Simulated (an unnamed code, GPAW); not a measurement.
# Ballistic transport through pentane-1,5-dithiol between two Al chains, from relaxation to T(E), part 2 of 4

How well does pentane-1,5-dithiol between two Al chains conduct once its atoms have relaxed, and how much do cheaper levels lose?

GPAW 26.7.0 and the unnamed code; unnamed-code plane waves; relaxation of the junction with the lead ends held (the session's first sound run).

So far. Step 2 (Relaxing the atoms): The relaxation lowered the energy of the cell by 2.50 eV.

## Step 3: Plane-wave reference (PBE)

Plane waves give the reference curve, free of the bias of atom-centred orbitals.

This step: unnamed-code plane waves; Landauer transmission by layers, zero bias (unnamed code).

The input, input.yaml:

```yaml
crystal:
  lattice:
    - [11.8419001527, 0.0, 0.0]
    - [0.0, 12.1652905328, 0.0]
    - [0.0, 0.0, 39.6146398081]
  atoms:
    - { symbol: Al, position: [0.5, 0.5, 0.0302918317] }
    - { symbol: Al, position: [0.5, 0.5, 0.090875495] }
    - { symbol: Al, position: [0.5, 0.5, 0.1514591583] }
    - { symbol: Al, position: [0.5, 0.5, 0.2120428216] }
    - { symbol: Al, position: [0.5, 0.5, 0.2726264849] }
    - { symbol: Al, position: [0.5132697121, 0.6506326884, 0.316129218] }
    - { symbol: Al, position: [0.4990098647, 0.480466783, 0.3525860231] }
    - { symbol: S, position: [0.4891382474, 0.3669045973, 0.3971483534] }
    - { symbol: H, position: [0.4359263427, 0.5203444112, 0.4339123698] }
    - { symbol: H, position: [0.5843662908, 0.4972398361, 0.4345171147] }
    - { symbol: C, position: [0.5015599164, 0.4567832088, 0.4351790818] }
    - { symbol: C, position: [0.4889090336, 0.3880395143, 0.4674609875] }
    - { symbol: H, position: [0.4061861147, 0.3467111071, 0.4671818628] }
    - { symbol: H, position: [0.5529148553, 0.3223732207, 0.4674060139] }
    - { symbol: H, position: [0.4363094959, 0.5225139069, 0.4999590729] }
    - { symbol: C, position: [0.5005696854, 0.4569009012, 0.4999612738] }
    - { symbol: H, position: [0.5832097485, 0.498710609, 0.4999582639] }
    - { symbol: H, position: [0.5529446084, 0.3224322902, 0.5325309741] }
    - { symbol: H, position: [0.4062077049, 0.3467169901, 0.5327475279] }
    - { symbol: C, position: [0.4889144465, 0.3880739953, 0.5324677699] }
    - { symbol: C, position: [0.5015396722, 0.456871049, 0.5647424178] }
    - { symbol: H, position: [0.5843588425, 0.4973068746, 0.5654013715] }
    - { symbol: H, position: [0.4359195159, 0.520453452, 0.5659870065] }
    - { symbol: S, position: [0.4890720785, 0.367001917, 0.6027569831] }
    - { symbol: Al, position: [0.4986888601, 0.4804917163, 0.6473460558] }
    - { symbol: Al, position: [0.5122356531, 0.650654431, 0.6838423864] }
    - { symbol: Al, position: [0.5, 0.5, 0.7273735151] }
    - { symbol: Al, position: [0.5, 0.5, 0.7879571784] }
    - { symbol: Al, position: [0.5, 0.5, 0.8485408417] }
    - { symbol: Al, position: [0.5, 0.5, 0.909124505] }
    - { symbol: Al, position: [0.5, 0.5, 0.9697081683] }
kpoints:
  mp_grid: { grid: [1, 1, 2] }
hamiltonian:
  xc: pbe
scf:
  occupations: { method: fermi_dirac, width: 0.1 }
output:
  transmission:
    leads: [[0, 1]]
    e_range: [-2, 2]
    de: 0.025
    kmesh: [1, 1]
    reduced_basis: true
  write_potential: true
  write_density: true
  volumetric_format: npy
  elf: true
```

Command:

```sh
$ dft run input.yaml --threads 4 --pin off --max-ram 8192MiB --backend cpu --events-out ev --progress --plain --runs-dir out
```

Numbers of over 12 decimals in the logs are rounded to 6 here.

Output:

```text
[...]
Crystal: 31 atoms, lattice volume = 5706.891 Å³
Basis set: ecut = 420 eV, 111567 PW (Γ)
Bands: 73, of which v1, the nominal top of the filled ones, is band 42 counted from 1 (41 counted from 0)
Symmetry: 1 space group operations
[...]
k-points: 2
[...]
SCF iter   1: F=—  HF=-10721.384224 eV  |F-HF|=—  |Δ(HF+E_count)|=         —  Δρ=1.73e-3  dr2=4.21e-1  ethr=1.77e-3  ⟨swp⟩=12.5  Hψ=982  notcnv=0  defer=6
[...]
SCF iter  11: F=-10721.329287 eV  HF=-10721.329287 eV  |F-HF|=1.26e-7  |Δ(HF+E_count)|=   1.13e-7  Δρ=8.83e-7  dr2=7.88e-8  ethr=1.19e-10  ⟨swp⟩=23.0  Hψ=845  notcnv=0
SCF 1 converged in 11 iterations: F = -10721.329287 eV  dr2 = 7.88e-8
[...]
transmission: 6 of 51 steps passed
transmission: 11 of 51 steps passed
[...]
transmission: 51 of 51 steps passed
WARN: The output density's exchange-correlation potential varies sharply where the density is thin. Do not read a vacuum level from v_tot or v_xc, or from such a field of the output density. On a cell that repeats whose density bears no net charge and no dipole along the vacuum's axis use v_es (v_loc + v_h of the components); under efield.dipole_correction with no amplitude use v_es + v_field, which holds any externa [...]
SCF converged after 11 iterations
Free energy (F): -10721.329287 eV
[...]
Internal energy: -10720.775101 eV  (E = F + TS)
E sigma→0 (E₀):  -10721.052194 eV
Entropy (-TS):   -0.554185 eV (-17.877 meV/atom)
Fermi energy:    -3.416571 eV
[...]
--- Band table (eV) ---
  k-point 0: bands = [... 38 lower, -3.7418, -3.6979, -3.5546, -3.5520, -3.3299, -3.2778, -3.0391, -2.9248, ... 27 higher]
  k-point 1: bands = [... 38 lower, -3.7416, -3.6976, -3.5553, -3.5523, -3.3295, -3.2770, -3.0395, -2.9253, ... 27 higher]
--- Transmission ---
  basis      : 1267 plane waves across, 51 finite elements along
  points     : 1, standing for a mesh of 1 x 1
  filling    : by the input's occupations and mesh, since the crystals that have channels conduct as metals do. If one of these is a semiconductor, that mesh has misplaced its level
  energies   : 161 from -2.000000 to 2.000000 eV about the Fermi level, 0.025000 eV apart; the leads are filled to 0.000000 eV, and channels, transmission and decay are at 0.000000 eV
  crystal 0  : Al1, at the sites [0, 1], period 2.4000 Å, over 24.00 Å; its Hamiltonian steps by up to 26.8 meV: too much for a lead, lay more layers or, if its atoms are ordered, name the step of that order
    offset         : up to 0.0000 Å between an atom of the period and one for which it stands
    filled         : 21.3 meV over the level at which it is neutral
    channels       : 2.000000e0 a spin
    conductance    : 1.0757e14 S/m² at 300 K; may be off by some 0.0 % by where its bands' edges are placed, 0.0 % from the distance to neutral
  junction   : crystal 0 to crystal 0, 0.70 to 37.91 Å
    transmission   : 2.967028e-5 a spin
    conductance    : 1.5775e9 S/m² at 300 K (1.5776e9 on every other energy)
    error estimate : 0.0 % from the energy spacing and 0.0 % from band edges of the leads and from resonances (wavevectors taken as independent; lower de), 6.3 % from the steps of its leads' Hamiltonians or their offsets (lay more layers), 2.2 % from the distance to neutral
    resistance     : 6.3392e2 Ω µm² beyond half of each lead's own
```

The job ended after 7.2 h (4 threads of Arm Neoverse N1, shared host; peak memory 6.8 GiB; 25 h of CPU time).

This step gave:

| Quantity | Value |
| --- | --- |
| free energy | -10721.3293 eV |
| lead level | 0 eV from the Fermi level |
| transmission at the Fermi level (one spin) | 2.97e-5 |
| open channels of the lead at the Fermi level (one spin) | 2 |
| step of the potential along the lead | 26.8 meV |
| offset of the lead | 0 Å |
| filling of the lead less its bulk value, in size | 21.3 meV |
| conductance | 2.93e-5 G₀ |

One spin. Transmission, zone mean against energy, zero at the Fermi level:

| energy (eV) | transmission, zone mean |
| --- | --- |
| -2.000 | 9.8e-4 |
| -1.900 | 1.3e-7 |
| -1.800 | 4.2e-8 |
| -1.700 | 6.1e-6 |
| -1.600 | 2.1e-4 |
| -1.500 | 0.949 |
| -1.400 | 0.00153 |
| -1.300 | 2.3e-5 |
| -1.200 | 0 |
| -1.100 | 0 |
| -1.000 | 0 |
| -0.900 | 0 |
| -0.800 | 0 |
| -0.700 | 0 |
| -0.600 | 0 |
| -0.500 | 0 |
| -0.400 | 3.6e-7 |
| -0.300 | 1.8e-5 |
| -0.200 | 2.8e-5 |
| -0.100 | 3.1e-5 |
| 0.000 | 3.0e-5 |
| 0.100 | 2.5e-5 |
| 0.200 | 1.9e-5 |
| 0.300 | 1.4e-5 |
| 0.400 | 8.5e-6 |
| 0.500 | 4.5e-6 |
| 0.600 | 2.1e-6 |
| 0.700 | 1.7e-6 |
| 0.800 | 2.3e-6 |
| 0.900 | 1.6e-6 |
| 1.000 | 6.4e-5 |
| 1.100 | 9.3e-4 |
| 1.200 | 0.0108 |
| 1.300 | 0.110 |
| 1.400 | 0.328 |
| 1.500 | 0.200 |
| 1.600 | 0.0829 |
| 1.700 | 0.0398 |
| 1.800 | 0.0229 |
| 1.900 | 0.0150 |
| 2.000 | 0.0108 |

One spin. Open channels, zone mean against energy, zero at the Fermi level:

energy (eV), open channels, zone mean and a bar:
```
   -2.000       1.00 ##########
   -1.900       1.00 ##########
   -1.800       1.00 ##########
   -1.700       1.00 ##########
   -1.600       1.00 ##########
   -1.500       1.00 ##########
   -1.400       1.00 ##########
   -1.300       1.00 ##########
   -1.200       0.00 
   -1.100       0.00 
   -1.000       0.00 
   -0.900       0.00 
   -0.800       0.00 
   -0.700       0.00 
   -0.600       0.00 
   -0.500       0.00 
   -0.400       2.00 ####################
   -0.300       2.00 ####################
   -0.200       2.00 ####################
   -0.100       2.00 ####################
    0.000       2.00 ####################
    0.100       2.00 ####################
    0.200       2.00 ####################
    0.300       2.00 ####################
    0.400       2.00 ####################
    0.500       2.00 ####################
    0.600       2.00 ####################
    0.700       2.00 ####################
    0.800       2.00 ####################
    0.900       2.00 ####################
    1.000       3.00 ##############################
    1.100       3.00 ##############################
    1.200       3.00 ##############################
    1.300       3.00 ##############################
    1.400       3.00 ##############################
    1.500       3.00 ##############################
    1.600       3.00 ##############################
    1.700       3.00 ##############################
    1.800       3.00 ##############################
    1.900       3.00 ##############################
    2.000       3.00 ##############################
```

Crystal 0, spin -, k parallel (0, 0); distinct values, listed up to 1.5 1/Å. Table of Im kz of the slowest decaying states by energy, zero at the Fermi level:

| energy (eV) | decay 1 (Å⁻¹) | decay 2 (Å⁻¹) | decay 3 (Å⁻¹) | decay 4 (Å⁻¹) |
| --- | --- | --- | --- | --- |
| -2.000 | 0.669 | 0.671 | 1.18 | 1.27 |
| -1.800 | 0.626 | 0.627 | 1.16 | 1.25 |
| -1.600 | 0.579 | 0.581 | 1.13 | 1.23 |
| -1.400 | 0.528 | 0.530 | 1.11 | 1.21 |
| -1.200 | 0.0388 | 0.472 | 0.474 | 1.09 |
| -1.000 | 0.0800 | 0.408 | 0.411 | 1.06 |
| -0.800 | 0.101 | 0.333 | 0.335 | 1.04 |
| -0.600 | 0.113 | 0.233 | 0.237 | 1.01 |
| -0.400 | 0.119 | 0.985 | 1.09 | 1.12 |
| -0.200 | 0.121 | 0.959 | 1.07 | 1.10 |
| 0.000 | 0.119 | 0.931 | 1.04 | 1.08 |
| 0.200 | 0.112 | 0.902 | 1.02 | 1.05 |
| 0.400 | 0.101 | 0.873 | 0.990 | 1.03 |
| 0.600 | 0.0834 | 0.842 | 0.963 | 1.00 |
| 0.800 | 0.0527 | 0.810 | 0.935 | 0.974 |
| 1.000 | 0.777 | 0.907 | 0.946 | 0.985 |
| 1.200 | 0.742 | 0.877 | 0.918 | 0.958 |
| 1.400 | 0.706 | 0.847 | 0.889 | 0.930 |
| 1.600 | 0.667 | 0.815 | 0.859 | 0.901 |
| 1.800 | 0.626 | 0.782 | 0.828 | 0.871 |
| 2.000 | 0.583 | 0.748 | 0.795 | 0.840 |

Crystal 0, spin -, k parallel (0, 0). The Re kz of states that move upwards by energy, zero at the Fermi level:

| energy (eV) | channel 1 (Å⁻¹) | channel 2 (Å⁻¹) | channel 3 (Å⁻¹) |
| --- | --- | --- | --- |
| -2.000 | 1.13 | - | - |
| -1.800 | 1.16 | - | - |
| -1.600 | 1.20 | - | - |
| -1.400 | 1.24 | - | - |
| -1.200 | - | - | - |
| -1.000 | - | - | - |
| -0.800 | - | - | - |
| -0.600 | - | - | - |
| -0.400 | 0.00942 | 0.0434 | - |
| -0.200 | 0.237 | 0.241 | - |
| 0.000 | 0.336 | 0.338 | - |
| 0.200 | 0.411 | 0.413 | - |
| 0.400 | 0.474 | 0.476 | - |
| 0.600 | 0.530 | 0.532 | - |
| 0.800 | 0.581 | 0.583 | - |
| 1.000 | -1.26 | 0.628 | 0.629 |
| 1.200 | -1.22 | 0.671 | 0.672 |
| 1.400 | -1.19 | 0.712 | 0.713 |
| 1.600 | -1.16 | 0.750 | 0.752 |
| 1.800 | -1.13 | 0.787 | 0.788 |
| 2.000 | -1.11 | 0.822 | 0.823 |

The electrostatic potential energy of an electron (with the applied field's), less the Fermi level, planar mean oscillates, so the rows of the table below give means over windows of 1 Å about each position, cut where the curve ends. Its first 14 maxima inside the range that stand out by 2 % of the span (Å: eV): 2.3: 4.02, 4.8: 4.02, 7.2: 3.98, 9.5: 3.95, 11.6: 3.57, 15.0: 3.68, 16.6: 3.66, 17.9: 3.54, 19.2: 3.49, 20.4: 3.50, 21.7: 3.54, 23.0: 3.66, 24.6: 3.68, 28.0: 3.58. Its first 14 minima: 1.2: 3.58, 3.7: 3.58, 6.0: 3.56, 8.4: 3.52, 11.0: 3.50, 13.2: 3.27, 15.7: 3.37, 17.2: 2.99, 18.5: 2.90, 19.8: 2.88, 21.1: 2.90, 22.4: 2.99, 23.8: 3.37, 26.4: 3.27.

The electrostatic potential energy of an electron (with the applied field's), less the Fermi level, planar mean by z; means over each step:

| z (Å) | electrostatic potential energy of an electron (with the applied field's), less the Fermi level, planar mean (eV) |
| --- | --- |
| 0 | 3.94 |
| 1 | 3.63 |
| 2 | 3.85 |
| 3 | 3.76 |
| 4 | 3.68 |
| 5 | 3.91 |
| 6 | 3.59 |
| 7 | 3.88 |
| 8 | 3.63 |
| 9 | 3.70 |
| 10 | 3.78 |
| 11 | 3.52 |
| 12 | 3.51 |
| 13 | 3.32 |
| 14 | 3.40 |
| 15 | 3.57 |
| 16 | 3.45 |
| 17 | 3.29 |
| 18 | 3.31 |
| 19 | 3.27 |
| 20 | 3.17 |
| 21 | 3.16 |
| 22 | 3.29 |
| 23 | 3.47 |
| 24 | 3.42 |
| 25 | 3.57 |
| 26 | 3.33 |
| 27 | 3.39 |
| 28 | 3.53 |
| 29 | 3.56 |
| 30 | 3.87 |
| 31 | 3.57 |
| 32 | 3.79 |
| 33 | 3.74 |
| 34 | 3.67 |
| 35 | 3.92 |
| 36 | 3.61 |
| 37 | 3.91 |
| 38 | 3.69 |
| 39 | 3.75 |

The valence density, planar mean oscillates, so the rows of the table below give means over windows of 1 Å about each position, cut where the curve ends. Its first 14 maxima inside the range that stand out by 2 % of the span (Å: e/Å³): 2.3: 0.00991, 4.7: 0.00993, 7.0: 0.00992, 9.4: 0.00978, 11.7: 0.0143, 13.2: 0.0143, 15.6: 0.0280, 17.2: 0.0394, 18.5: 0.0396, 19.8: 0.0396, 21.1: 0.0396, 22.4: 0.0393, 24.1: 0.0280, 26.4: 0.0143. Its first 14 minima: 1.2: 0.00709, 3.5: 0.00713, 6.0: 0.00717, 8.4: 0.00707, 10.4: 0.00831, 12.5: 0.0121, 14.1: 0.0104, 16.4: 0.0233, 17.9: 0.0256, 19.2: 0.0259, 20.4: 0.0259, 21.7: 0.0256, 23.0: 0.0233, 25.4: 0.0104.

Table of valence density, planar mean by z; means over each step:

z (Å), valence density, planar mean (e/Å³) and a bar from the least value:
```
        0     0.0097 ##
        1     0.0077 
        2     0.0092 ##
        3     0.0087 #
        4     0.0082 #
        5     0.0096 ##
        6     0.0076 
        7     0.0096 ##
        8     0.0080 #
        9     0.0088 #
       10     0.0091 ##
       11     0.0105 ###
       12     0.0133 #######
       13     0.0134 #######
       14     0.0113 ####
       15     0.0203 ###############
       16     0.0263 ######################
       17     0.0322 ############################
       18     0.0307 ###########################
       19     0.0310 ###########################
       20     0.0332 ##############################
       21     0.0336 ##############################
       22     0.0316 ############################
       23     0.0273 #######################
       24     0.0269 ######################
       25     0.0143 ########
       26     0.0126 ######
       27     0.0127 ######
       28     0.0133 #######
       29     0.0090 ##
       30     0.0095 ##
       31     0.0078 
       32     0.0090 ##
       33     0.0089 #
       34     0.0081 #
       35     0.0097 ##
       36     0.0076 
       37     0.0096 ##
       38     0.0082 #
       39     0.0086 #
```

ELF in the cb plane at fractional x = 0.499, with atoms of Al and S and C within 0.2 Å of it. It is the smooth field of the valence electrons, not physical close to the nuclei.

Ten even steps from '0' (0.00) to '9' (0.96), each cell a mean:
```
00000000000000000000000000000000000000000000
00000000000000000000000000011110000000000000
00000000000000000000000012344432100000000000
00000000000000000000001235677776420000000000
00000000000000000000012467899998742000000000
00000000000000000000013578999999863000000000
00000000000000000000124689999999974100000111
00000000000000000000136789954469974100112233
00000000000000000000147899833249984212344556
12100001221000122100047999972379985346666678
45420014553001355310026899975578742588842589
67641025764102567521134232586687141599624289
42364465236545522554566133398788331799722289
73697698469758854886789722698888755899864689
75673167567415766872278743577777655667655567
51256763114676312674367521134544322233333334
40047862004786201799986310001221100011111112
30014531002453101588874100000000000000000001
10001110000110000356542000000000000000000000
00000000000000000122210000000000000000000000
00000000000000000000000000000000000000000000
00000000000000000000000000000000000000000000
00000000000000000000000000000000000000000000
00000000000000000000000000000000000000000000
```
Columns run along c (16.0 Å, from fractional 0.42 to 0.83 of the cell), rows up along b (12.2 Å). Atoms in or near the plane, at fractional coordinates: C at (0.44, 0.46), C at (0.47, 0.39), C at (0.50, 0.46), C at (0.53, 0.39), C at (0.56, 0.46), S at (0.60, 0.37), Al at (0.65, 0.48), Al at (0.68, 0.65), Al at (0.73, 0.50), Al at (0.79, 0.50).

Valence density in the cb plane at fractional x = 0.499, with atoms of Al and S and C within 0.2 Å of it. It is the smooth field of the valence electrons, not physical close to the nuclei.

Ten steps, logarithmic in the rise over the least value, from '0' (0.0 e/Å³) to '9' (1.8 e/Å³), each cell a mean:
```
00000000000000000000000000000000000000000000
00000000000000000000000000000000000000000000
00000000000000000000000000000000000000000000
00000000000000000000000000000000000000000000
00000000000001111110000000000000000000000000
00000000000112333322100000000000000000000000
00000000001234455443210000000000000000000000
11111000112345544454321000000000000000000000
22222222223455543455432100000000000000000000
44444444344556655565543210112211011222100122
55554455554556655666554221245543124554322355
66643356654345555554444433468875446887544688
66643456654345555543345655689997678999767899
55544455554444444444467888889999999999999999
33333333333333223334467887887789999878999987
11111111111111111112357888875568997546899755
00000000000000000001135788753346765323576533
00000000000000000000013455432123332111233211
00000000000000000000001122110000110000011000
00000000000000000000000000000000000000000000
00000000000000000000000000000000000000000000
00000000000000000000000000000000000000000000
00000000000000000000000000000000000000000000
00000000000000000000000000000000000000000000
```
Columns run along c (16.0 Å, from fractional 0.17 to 0.58 of the cell), rows up along b (12.2 Å). Atoms in or near the plane, at fractional coordinates: Al at (0.21, 0.50), Al at (0.27, 0.50), Al at (0.32, 0.65), Al at (0.35, 0.48), S at (0.40, 0.37), C at (0.44, 0.46), C at (0.47, 0.39), C at (0.50, 0.46), C at (0.53, 0.39), C at (0.56, 0.46).

Electrostatic potential energy in the cb plane at fractional x = 0.499, with atoms of Al and S and C within 0.2 Å of it. With pseudopotentials it is smooth inside the atoms' cores, unlike the true potential.

Ten even steps from '0' (-35 eV) to '9' (1 eV), each cell a mean:
```
99999999999999999999999999999999999999999999
99999999999999999999999999999999999999999999
99999999999999999999999999999999999999999999
99999999999999999999999999999999999999999999
99999999999999999999999999999999999999999999
99999999999999999999999999998899999999999999
99999999999999999999999999865568999999999999
99999999999999999999999998645546899999999999
99999999999999999999999998546646899999999999
99999999999999999999999988754457878899877889
99999999999999999999998655677776444577544468
64589986457998745799985455468985576466467547
00048871003887200388885466468985455467455457
10132142003213200353356444479997655788755678
66630016664000566500005777789999888999988899
89873258997324898610006899999999999999999999
99998899999888999864368999999999999999999999
99999999999999999999999999999999999999999999
99999999999999999999999999999999999999999999
99999999999999999999999999999999999999999999
99999999999999999999999999999999999999999999
99999999999999999999999999999999999999999999
99999999999999999999999999999999999999999999
99999999999999999999999999999999999999999999
```
Columns run along c (16.0 Å, from fractional 0.42 to 0.83 of the cell; values clipped at the 3rd and 97th percentile), rows up along b (12.2 Å). Atoms in or near the plane, at fractional coordinates: C at (0.44, 0.46), C at (0.47, 0.39), C at (0.50, 0.46), C at (0.53, 0.39), C at (0.56, 0.46), S at (0.60, 0.37), Al at (0.65, 0.48), Al at (0.68, 0.65), Al at (0.73, 0.50), Al at (0.79, 0.50).

The largest of the program's own error estimates on the conductance is 6.3 %. T at the Fermi level is 3.0e-5; the potential still steps by 26.8 meV from one lead period to the next, more than the program accepts for a lead, so the cell is too short for a firm reference, and the program's own error estimates apply.

(Part 2 of 4 ends here.)

[Logs are printed without paths, hosts, clocks, repeated set-up lines and the standing remarks that a program may print on its own settings, such as how far it seeks lower states.]

[Hosts, paths, dates, database ids (printed as entryN), source tags and the programs' standing remarks are cut or masked in the printed files.]
